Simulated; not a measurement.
Computed results, one entry a study.

## Relaxing AlP(110) slab, H on both faces (192 atoms)

The cell holds 192 atoms: 48 Al, 48 P and 96 H. Cell: a = 23.178 Å, b = 21.852 Å, c = 16.512 Å, α = 90.0°, β = 90.0°, γ = 90.0°. It derives from AlP (zinc-blende). zinc-blende AlP (a = 5.463 A), (110) slab of 2 atomic planes, 6 x 4 surface cells, H on the broken bonds of both faces, 12 A of vacuum; displaced by a Gaussian of 0.02 A; then relaxed. Regions: slab, 96 atoms (48 Al and 48 P); hydrogen, 96 atoms (96 H). Vacuum lies along c.

```yaml
method: Kohn-Sham DFT, PBE, PAW (set soft_2), plane waves
program: unnamed code
settings_of_one_run: cutoff 420 eV, 1×1×1 k-mesh, Fermi-Dirac occupations, smearing width 0.05 eV
cost: 3 runs, 4.8 min in all on 8 threads of Arm Neoverse V2, shared host (the runs of this entry)
notes: One k-point samples the zone, so gaps and level spacings can miss the band edges. The program’s warnings: xc potential rough in thin density. The highest filled and lowest empty levels differ by 3.16 eV (at Γ alone); a semilocal functional tends to put such gaps too low.
energy_change_in_the_relaxation: -18.58 meV/atom
r_m_s_displacement: 0.122 Å
largest_displacement: 0.18 Å
free_energy_per_atom: -331.3967 eV/atom
r_m_s_force_component: 0.00831 eV/Å
spacing_of_highest_filled_and_lowest_empty_level: 3.157 eV
potential_in_mid_vacuum_over_the_fermi_level: 4.256 eV
wall_time_of_the_3_dft_runs: 4.8 min
```

Relaxation lowers the energy by 18.6 meV/atom and moves atoms by 0.12 Å r.m.s.; the r.m.s. force component goes from 0.39 to 0.0083 eV/Å, and the gap from 3.26 to 3.16 eV. By the final cutoffs no bond was broken or made. From the first step to the last the energy fell by 3.568 eV, and the largest move was 0.18 Å (H105, with 1 other atom within 2 % of it).

[Logs are printed without paths, hosts, clocks, repeated set-up lines and the standing remarks that a program may print on its own settings, such as how far it seeks lower states.]

[Hosts, paths, dates, database ids (printed as entryN), source tags and the programs' standing remarks are cut or masked in the printed files.]
